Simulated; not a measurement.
# 1T-MnO2 bilayer, AA: dipole of the cell against applied field, fitted and tested on a withheld row

System: 1T-MnO2 bilayer, AA, 4 O and 2 Mn in the cell. Cell as run: a = 2.866, b = 2.866, c = 24.469 Å, angles 90.0, 90.0, 120.0°, 6 atoms. From the study “1T-MnO2 bilayer (AA) in a perpendicular field”.

Method: plane-wave DFT, PBE-D4, built-in PAW (set soft_1); response to a field along the normal, atoms held; PAW set soft_1. The program's warnings: stability check not made and xc potential rough in thin density. Semilocal functionals give gaps that are too small, and excitons are not included.

The table, with one value held back:

```tsv
applied field (V/Å)	dipole of the cell (e·Å)
-0.25	-0.0608
-0.03	-0.0073
0	0.0000
0.03	0.0073
0.15	?
0.25	0.0608
```

Q: Choose a law, fit it, and give the withheld dipole of the cell (applied field = 0.15 V/Å).

**Law.** In a weak field the induced dipole is proportional to the field, so the points should lie on a straight line whose intercept is the permanent dipole. In symbols, p = c0 + c1 F, with dipole of the cell in e·Å.

**Fit.** Least squares on 5 rows: the means are 0 for F and 1.3878e-18 for the value; the sums about the means are Sxx = 0.1268 and Sxy = 0.030838. So c1 = Sxy/Sxx = 0.243202 and c0 = 1.3878e-18 − c1 × 0 = 0.

```tsv
applied field (V/Å)	computed	fit	computed − fit
-0.25	-0.0608	-0.06080	0.00000
-0.03	-0.0073	-0.00730	0.00000
0	0.0000	0.00000	0.00000
0.03	0.0073	0.00730	0.00000
0.25	0.0608	0.06080	0.00000
```

The slope, 0.243 e Å²/V, is the response of the cell; times 14.40 eV Å it is a polarisability volume α of 3.5 Å³. Over the cell's area of 7.115 Å², 4πα/A = 6.19 Å, which in a slab model is d (1 − 1/ε).

**Prediction.** At applied field = 0.15 V/Å the law predicts 0.03648 e·Å. The computed value is 0.0364 e·Å, 0.00008 below the prediction (0.2 % of it). The row lies between fitted rows, so this is an interpolation.

Measured cost of this study's runs, whether or not they are used above (PBE-D4, spin-polarised, MnO2, 6 atoms, k-mesh 18×18×1, cutoff 420 eV), all on 4 threads of Arm Neoverse V1, shared host:

| run | runs | wall time |
| --- | --- | --- |
| SCF, bands and DOS | 2 | 59 to 63 s each |
| SCF and bands | 4 | 47 to 53 s each |

[Logs are printed without paths, hosts, clocks, repeated set-up lines and the standing remarks that a program may print on its own settings, such as how far it seeks lower states.]

[Hosts, paths, dates, database ids (printed as entryN), source tags and the programs' standing remarks are cut or masked in the printed files.]

[Maps of the electrostatic potential energy from the program leave out the sawtooth potential of an applied field or a dipole correction, so their vacuum need not be flat; planar profiles and work functions include it.]
